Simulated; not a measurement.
# 1T-ZrSSe bilayer (AA) in a perpendicular field

What dipole does a perpendicular field induce in the 1T-ZrSSe bilayer (AA), and does the gap follow? A positive field points along +c.

Calculated with an electronic-structure code; plane-wave DFT, PBE-D3(BJ), built-in PAW.

Most raw output is cut from this account.

### 1. The structure

The cell holds 6 atoms: 2 Se, 2 Zr and 2 S. Its edges and angles: a = 3.740 Å, b = 3.740 Å, c = 50.355 Å, α = 90.0°, β = 90.0°, γ = 120.0°. Regions: layer 1: 1T-ZrSSe, 3 atoms (1 Se, 1 Zr and 1 S); layer 2: 1T-ZrSSe, 3 atoms (1 Se, 1 Zr and 1 S). Vacuum lies along c.

### 2. Relaxing the slab

The starting cell is a guess, so the in-plane lattice and the atoms are relaxed first, with the slab cut off from its images along the normal.

input.yaml

```yaml
crystal:
  lattice:
    - [3.74, 0.0, 0.0]
    - [-1.87, 3.2389350102, 0.0]
    - [0.0, 0.0, 50.3545155593]
  atoms:
    - { symbol: Se, position: [0.6666666667, 0.3333333333, 0.4041345602] }
    - { symbol: Zr, position: [0.0, 0.0, 0.4393782857] }
    - { symbol: S, position: [0.3333333333, 0.6666666667, 0.469714732] }
    - { symbol: Se, position: [0.6666666667, 0.3333333333, 0.530285268] }
    - { symbol: Zr, position: [0.0, 0.0, 0.5655289935] }
    - { symbol: S, position: [0.3333333333, 0.6666666667, 0.5958654398] }
  periodic: [true, true, false]
kpoints:
  mp_grid: { grid: [12, 12, 1] }
hamiltonian:
  xc: pbe
  dispersion: d3bj
scf:
  occupations: { method: fermi_dirac, width: 0.05 }
  convergence: { dr2_threshold: 1.0e-09 }
relax:
  f_tol: 0.004
  max_steps: 90
  cell: {}
output:
  write_potential: true
  write_density: true
  volumetric_format: npy
```

Run with:

```console
dft run input.yaml --threads 2 --pin off --max-ram 3072MiB --backend cpu --events-out ev --progress --plain --runs-dir out
```

Elapsed: 8.1 min, on 2 threads of Intel Xeon at 2.50GHz (Skylake/Cascade Lake), shared host; peak memory 0.98 GiB; 16 min of CPU time.

Step by step:

```
step  energy less that of the first step (eV)  largest force component (eV/Å)  volume (Å³)
   1                                   0.0000                          1.3932       609.98
   2                                  -0.3446                          0.7177       600.11
   3                                  -0.4461                          0.0758       597.34
   4                                  -0.4387                          0.1746       594.12
   5                                  -0.4525                          0.0238       595.61
   6                                  -0.4551                          0.0059       594.48
   7                                  -0.4551                          0.0021       594.98
  8*                                  -0.4547                          0.0021       594.98
```

Relaxation steps marked * repeat the geometry before them on a plane-wave basis chosen anew for their cell, so energy and pressure can jump there. Relaxation step 4 was tried and not accepted.

The run keeps the 6 symmetry operations that it works with, so distortions that break them were not tested.

| cell as run | before | after | change |
| --- | --- | --- | --- |
| a (Å) | 3.740 | 3.694 | -1.2 % |
| b (Å) | 3.740 | 3.694 | -1.2 % |

The atoms that moved most (Å, along periodic axes as changes of fractional coordinates times the final cell, across vacuum about the mean position):

| atom | dx | dy | dz | length |
| --- | --- | --- | --- | --- |
| Se1 | 0.000 | 0.000 | 0.347 | 0.347 |
| S6 | 0.000 | 0.000 | -0.347 | 0.347 |
| Zr5 | 0.000 | 0.000 | -0.225 | 0.225 |
| Zr2 | 0.000 | 0.000 | 0.222 | 0.222 |
| S3 | 0.000 | 0.000 | 0.098 | 0.098 |
| Se4 | 0.000 | 0.000 | -0.096 | 0.096 |

Final coordinates:

```xyz
6
Lattice="3.6937 0.0000 0.0000 -1.8469 3.1989 0.0000 0.0000 0.0000 50.3545" Properties=species:S:1:pos:R:3
Se    1.8469    1.0663   20.6974
Zr    0.0000    0.0000   22.3470
S     0.0000    2.1326   23.7498
Se    1.8469    1.0663   26.6066
Zr    0.0000    0.0000   28.2522
S     0.0000    2.1326   29.6577
```

This step gave:

```yaml
energy_at_zero_smearing: -21120.5613 eV
```

The lattice constant a goes from 3.740 to 3.694 Å.

### 3. Single point, field 0, start network

A sawtooth potential applies the field, turning back in the middle of the vacuum. With the dipole correction the typed value is the field outside the slab. The induced dipole is small, so the SCF threshold is tight.

The cell differs from the one that the last finished run ended in (c 50.355 → 26.960 Å).

input.yaml

```yaml
crystal:
  lattice:
    - [3.6937318482, 0.0, 0.0]
    - [-1.8468659241, 3.1988656153, 0.0]
    - [0.0, 0.0, 26.9603049005]
  atoms:
    - { symbol: Se, position: [0.6666666667, 0.3333333333, 0.3338241178] }
    - { symbol: Zr, position: [0.0, 0.0, 0.3950103219] }
    - { symbol: S, position: [0.3333333333, 0.6666666667, 0.4470450446] }
    - { symbol: Se, position: [0.6666666667, 0.3333333333, 0.5530091301] }
    - { symbol: Zr, position: [0.0, 0.0, 0.6140460995] }
    - { symbol: S, position: [0.3333333333, 0.6666666667, 0.6661758822] }
kpoints:
  mp_grid: { grid: [12, 12, 1] }
  band_path:
    path: [[0, 0, 0], [0.5, 0, 0], [0.33333333, 0.33333333, 0], [0, 0, 0]]
    npoints: 16
hamiltonian:
  xc: pbe
  dispersion: d3bj
scf:
  occupations: { method: fermi_dirac, width: 0.02585 }
  convergence: { dr2_threshold: 1.0e-10 }
efield:
  axis: 3
  dipole_correction: true
  ramp_position: 0.97
  ramp_width: 0.06
  amplitude: 0
output:
  dos: { projected: true, e_range: [-6, 5] }
  write_potential: true
  write_density: true
  volumetric_format: npy
  elf: true
```

Elapsed: 53 s, on 2 threads; peak memory 0.79 GiB; 1.7 min of CPU time.

This step gave:

- dipole along the normal: 0.001799 e·Å
- gap along the path: 0.5283 eV
- smallest direct gap along the path: 1.199 eV
- step between the vacuum levels: -0.02754 eV
- ionisation energy, upper face: 5.745 eV
- electron affinity, upper face: 5.217 eV
- ionisation energy, lower face: 5.772 eV
- gap, the smaller of path and mesh: 0.5283 eV

Running mean over a fixed 2.7 Å (it still follows the layers) of the planar mean; the ramp of the sawtooth is left out. Table of electron's electrostatic potential energy less the Fermi level by z:

```csv
z (Å),electron's electrostatic potential energy less the Fermi level (eV)
3.5,5.52
4.0,5.52
4.5,5.52
5.0,5.52
5.5,5.51
6.0,5.48
6.5,5.36
7.0,4.77
7.5,3.47
8.0,1.89
8.5,0.0569
9.0,-2.37
9.5,-5.50
10.0,-7.33
10.5,-8.13
11.0,-8.42
11.5,-7.53
12.0,-4.61
12.5,-1.56
13.0,0.0816
13.5,0.858
14.0,0.819
14.5,-0.520
15.0,-3.05
15.5,-6.05
16.0,-7.56
16.5,-8.25
17.0,-8.38
17.5,-7.05
18.0,-3.87
18.5,-0.836
19.0,1.49
19.5,3.57
20.0,4.98
20.5,5.39
21.0,5.47
21.5,5.49
22.0,5.49
22.5,5.49
23.0,5.49
23.5,5.49
```

The density of states has structure finer than the step of the table below, so its rows give means over 0.25 eV, whole bins alone (the curve runs from -6 to 2.27 eV). Peaks (eV: height): -4.370: 13.8, -3.960: 15.4, -3.520: 9.56, -3.270: 13.9, -3.050: 21.1, -2.610: 8.89, 2.130: 8.76.

Density of states against energy, zero at the Fermi level of the run, which the smearing sets inside the gap; means over each step:

energy (eV), density of states (states/eV a cell) and a bar:
```
    -5.25        0.0 
    -5.00        0.6 #
    -4.75        3.1 #######
    -4.50        5.4 ############
    -4.25        4.2 ##########
    -4.00        7.3 #################
    -3.75        5.4 ############
    -3.50        5.8 #############
    -3.25        6.4 ###############
    -3.00       12.9 ##############################
    -2.75        6.6 ###############
    -2.50        5.0 ############
    -2.25        3.3 ########
    -2.00        5.4 #############
    -1.75        5.9 ##############
    -1.50        7.1 ################
    -1.25        5.3 ############
    -1.00        2.9 #######
    -0.75        2.0 #####
    -0.50        0.7 ##
    -0.25        0.1 
     0.00        0.0 
     0.25        0.2 #
     0.50        2.2 #####
     0.75        3.2 #######
     1.00        5.4 #############
     1.25        4.0 #########
     1.50        2.4 #####
     1.75        3.2 #######
     2.00        4.2 ##########
```

Projected DOS per atom over height of the atomic layer and energy from the Fermi level. Layers: Se Zr S Se Zr S from below.

Ten even steps from '_' (0.00 states/eV) to '@' (2.55 states/eV), each cell a mean:
```
..**__..**__
__==____==__
__++____++__
__##____##__
__--____--__
____________
____________
..__________
::__..::__..
**..--**..--
##..--##..--
++..::++..::
==::::==..::
----++====##
==**@@::++%%
--::--::::++
==--**==--**
__::++--::--
..::--::::::
____________
____________
____________
```
Columns: height of the atomic layer (Å) from 9 to 18.0 (not evenly spaced); rows upwards: energy from the Fermi level (eV) from -5.96 to 2.23.

Electronic bands along the path, in eV, zero at the Fermi level of the run, which the smearing sets inside the gap:

| point | band 31 | band 32 | band 33 | band 34 | band 35 | band 36 | band 37 | band 38 |
| --- | --- | --- | --- | --- | --- | --- | --- | --- |
| Γ | -0.37 | -0.37 | -0.26 | -0.26 | 0.94 | 0.94 | 0.97 | 0.97 |
| halfway | -1.33 | -1.29 | -1.15 | -0.94 | 0.68 | 0.73 | 2.09 | 2.14 |
| M | -2.12 | -1.52 | -1.42 | -1.24 | 0.27 | 0.37 | 2.62 | 2.63 |
| halfway | -2.44 | -2.17 | -1.96 | -1.74 | 0.98 | 1.16 | 2.50 | 2.52 |
| K | -2.42 | -2.38 | -2.31 | -2.12 | 1.73 | 1.76 | 2.11 | 2.27 |
| halfway | -1.91 | -1.86 | -1.23 | -1.10 | 1.19 | 1.28 | 1.62 | 1.78 |
| Γ | -0.37 | -0.37 | -0.26 | -0.26 | 0.94 | 0.94 | 0.97 | 0.97 |

Electrostatic potential energy in the ca plane at fractional y = 0.000, with atoms of Zr within 0.2 Å of it. With pseudopotentials it is smooth inside the atoms' cores, unlike the true potential.

Ten even steps from '0' (-61 eV) to '9' (6 eV), each cell a mean:
```
99999999999999999999984000378999999998610016
99999999999999999999986423689999999998742257
99999999999999999999998777889999999999877788
99999999999999999999999888999999999989998899
99999999999999999998899999998999999888999999
99999999999999999998899999999999999888999999
99999999999999999999998888899999999999888888
99999999999999999999987645789999999999864568
99999999999999999999985101479999999998620037
99999999999999999999974000278999999998500016
```
Columns run along c (16.0 Å, from fractional 0.07 to 0.66 of the cell; values clipped at the 3rd and 97th percentile), rows up along a (3.7 Å). Atoms in or near the plane, at fractional coordinates: Zr at (0.40, 0.00), Zr at (0.61, 0.00).

Valence density in the ca plane at fractional y = 0.000, with atoms of Zr within 0.2 Å of it. It is the smooth field of the valence electrons, not physical close to the nuclei.

Ten steps, logarithmic in the rise over the least value, from '0' (0.0 e/Å³) to '9' (3.9 e/Å³), each cell a mean:
```
00000000000000122479998531100011236999963210
00000000000001223357887432110112335788753221
00000000000001234445554443211123444455544321
00000000000012344443334444321234444333444432
00000000000012445543334454322234554333445442
00000000000012345443334454321234554333445432
00000000000012344444444443321233444444444432
00000000000001233446775433211122334677643321
00000000000001122369998532100012235899863211
00000000000000112479999631100011236999973210
```
Columns run along c (16.0 Å, from fractional 0.12 to 0.72 of the cell), rows up along a (3.7 Å). Atoms in or near the plane, at fractional coordinates: Zr at (0.40, 0.00), Zr at (0.61, 0.00).

ELF in the ca plane at fractional y = 0.000, with atoms of Zr within 0.2 Å of it. It is the smooth field of the valence electrons, not physical close to the nuclei.

Ten even steps from '0' (0.00) to '9' (0.79), each cell a mean:
```
00000000000000011169679300000001104976950000
00000000000001233238996222100013422799722321
00000000000024677632332467410146763233236764
00000000000247899863125899720278987311479987
00000000001358999974237999830379998533699998
00000000001257899974236999720379998522589997
00000000000135788742113688620258885211258875
00000000000012455325763244300135642477423542
00000000000000122159998211100011213999941110
00000000000000000178249400000000005943960000
```
Columns run along c (16.0 Å, from fractional 0.12 to 0.72 of the cell), rows up along a (3.7 Å). Atoms in or near the plane, at fractional coordinates: Zr at (0.40, 0.00), Zr at (0.61, 0.00).

The gap is 0.53 eV, with the valence edge 5.74 eV and the conduction edge 5.22 eV under the upper vacuum level.

### 4. Single point, field 0.1 V/Å

Changes to input.yaml since step 3:

```diff
@@ -26,7 +26,6 @@
   dipole_correction: true
-  ramp_position: 0.97
-  ramp_width: 0.06
-  amplitude: 0
+  ramp_position: 0.9536
+  ramp_width: 0.0872
+  amplitude: 0.1
 output:
-  dos: { projected: true, e_range: [-6, 5] }
   write_potential: true
@@ -34,2 +33 @@
   volumetric_format: npy
-  elf: true
```

Wall time 60 s (2 threads); peak memory 0.69 GiB.

The dipole is 0.0677 e·Å, 0.0659 e·Å from its value without field, and the gap 0.523 eV.

### 5. Atoms held, field -0.1 V/Å

Changes to input.yaml since step 4:

```diff
@@ -28,3 +28,3 @@
   ramp_width: 0.0872
-  amplitude: 0.1
+  amplitude: -0.1
 output:
```

Elapsed: 56 s, on 2 threads; peak memory 0.69 GiB.

The dipole is -0.0641 e·Å, -0.0659 e·Å from its value without field, and the gap 0.479 eV.

### 6. Atoms held, field 0.2 V/Å

Changes to input.yaml since step 5:

```diff
@@ -28,3 +28,3 @@
   ramp_width: 0.0872
-  amplitude: -0.1
+  amplitude: 0.2
 output:
```

Run time: 56 s. Hardware: 2 threads; peak memory 0.7 GiB.

The dipole is 0.134 e·Å, 0.132 e·Å from its value without field, and the gap 0.472 eV.

### 7. Atoms held, field 0.3 V/Å

Changes to input.yaml since step 6:

```diff
@@ -26,5 +26,5 @@
   dipole_correction: true
-  ramp_position: 0.9536
-  ramp_width: 0.0872
-  amplitude: 0.2
+  ramp_position: 0.951
+  ramp_width: 0.0925
+  amplitude: 0.3
 output:
```

Run time: 58 s. Hardware: 2 threads; peak memory 0.69 GiB; 1.9 min of CPU time.

The dipole is 0.200 e·Å, 0.198 e·Å from its value without field, and the gap 0.407 eV.

### 8. Response, atoms held

This step: plane-wave DFT, PBE-D3(BJ), built-in PAW; response to a field along the normal, atoms held.

The dipoles give the slope, and the difference of two potentials shows where the field is screened.

This step gave:

```
equivalent conductor thickness p/(ε₀AE) : 10.09 Å
distance between the outer atoms        : 8.960 Å
```

Dipole of the cell against applied field:

```
applied field (V/Å)  dipole of the cell (e·Å)
             -0.100                   -0.0641
              0.000                   0.00180
              0.100                    0.0677
              0.200                     0.134
              0.300                     0.200
```

Local field over the applied field, running mean. From the potentials at -0.1 and 0.1 V/Å; running mean over 2.8 Å. Local field over applied field against z:

z (Å), local field over applied field and a bar:
```
      4.5      0.999 ##############################
      5.0      0.995 ##############################
      5.5      0.987 ##############################
      6.0      0.962 #############################
      6.5      0.903 ###########################
      7.0      0.790 #######################
      7.5      0.638 ###################
      8.0      0.474 ##############
      8.5      0.311 ########
      9.0      0.175 ####
      9.5      0.090 #
     10.0      0.053 
     10.5      0.043 
     11.0      0.052 
     11.5      0.089 #
     12.0      0.146 ###
     12.5      0.204 #####
     13.0      0.239 ######
     13.5      0.247 ######
     14.0      0.231 ######
     14.5      0.181 ####
     15.0      0.117 ##
     15.5      0.069 #
     16.0      0.047 
     16.5      0.047 
     17.0      0.066 #
     17.5      0.123 ###
     18.0      0.226 ######
     18.5      0.368 ##########
     19.0      0.529 ###############
     19.5      0.690 ####################
     20.0      0.834 #########################
     20.5      0.930 ############################
     21.0      0.975 #############################
     21.5      0.992 ##############################
     22.0      0.997 ##############################
     22.5      0.999 ##############################
```

Electrons, planar mean, per unit field. Induced electron density against z:

z (Å), induced electron density (e/Å³ per V/Å) and a bar from the least value:
```
      4.5    0.00000 ###############
      5.0    0.00001 ###############
      5.5    0.00005 ###############
      6.0    0.00014 ###############
      6.5    0.00041 ################
      7.0    0.00108 ###################
      7.5    0.00245 #########################
      8.0    0.00369 ##############################
      8.5    0.00208 #######################
      9.0    0.00062 #################
      9.5    0.00059 #################
     10.0   -0.00069 ############
     10.5   -0.00018 ##############
     11.0    0.00036 ################
     11.5   -0.00007 ##############
     12.0   -0.00047 #############
     12.5   -0.00181 #######
     13.0   -0.00186 #######
     13.5    0.00036 ################
     14.0    0.00212 #######################
     14.5    0.00134 ####################
     15.0    0.00051 #################
     15.5    0.00029 ################
     16.0   -0.00076 ############
     16.5   -0.00011 ##############
     17.0    0.00046 #################
     17.5   -0.00037 #############
     18.0   -0.00065 ############
     18.5   -0.00290 ###
     19.0   -0.00357 
     19.5   -0.00196 #######
     20.0   -0.00078 ############
     20.5   -0.00027 ##############
     21.0   -0.00009 ##############
     21.5   -0.00003 ###############
     22.0   -0.00001 ###############
     22.5    0.00000 ###############
```

The smaller of the gaps on the path and on the k-mesh, counted as 0 under 0.03 eV. The gap by applied field:

```
applied field (V/Å)  gap (eV)
             -0.100     0.478
              0.000     0.528
              0.100     0.523
              0.200     0.472
              0.300     0.406
```

By hand: between -0.1 and 0.1 V/Å the dipole changes by 0.1318 e·Å, a slope of 0.6590 e·Å²/V. A perfect conductor of thickness t has p = ε₀AEt, so t = 180.95 × 0.6590 / 11.816 = 10.09 Å (e/ε₀ = 180.95 V·Å, A in Å²).

The induced dipole is that of a conductor 10.09 Å thick.

### 9. What came out

- gap without field: 0.528 eV
- ionisation energy, upper face: 5.74 eV
- electron affinity, upper face: 5.22 eV
- step between the vacuum levels: -0.0275 eV
- equivalent conductor thickness, atoms held: 10.1 Å

What this shows: The induced dipole equals that of a perfect conductor 10.09 Å thick, while the outer atoms lie 8.96 Å apart; an out-of-plane ε follows only once a thickness t is chosen, by 1 − 1/ε = 10.09 Å / t. The two faces differ: the vacuum level above lies 0.03 eV lower than the one below. The gap goes from 0.53 eV to 0.41 eV at 0.3 V/Å. Semilocal functionals give gaps that are too small, and excitons are not included. Spin-orbit coupling is left out.

[Logs are printed without paths, hosts, clocks, repeated set-up lines and the standing remarks that a program may print on its own settings, such as how far it seeks lower states.]

[Hosts, paths, dates, database ids (printed as entryN), source tags and the programs' standing remarks are cut or masked in the printed files.]

[Maps of the electrostatic potential energy from the program leave out the sawtooth potential of an applied field or a dipole correction, so their vacuum need not be flat; planar profiles and work functions include it.]

[The density of states shown here was stored with 400 of the rows of the run's finer table, so its peaks can read low, often by over a quarter, or be missed, and its means over a window can be off by a tenth or more.]
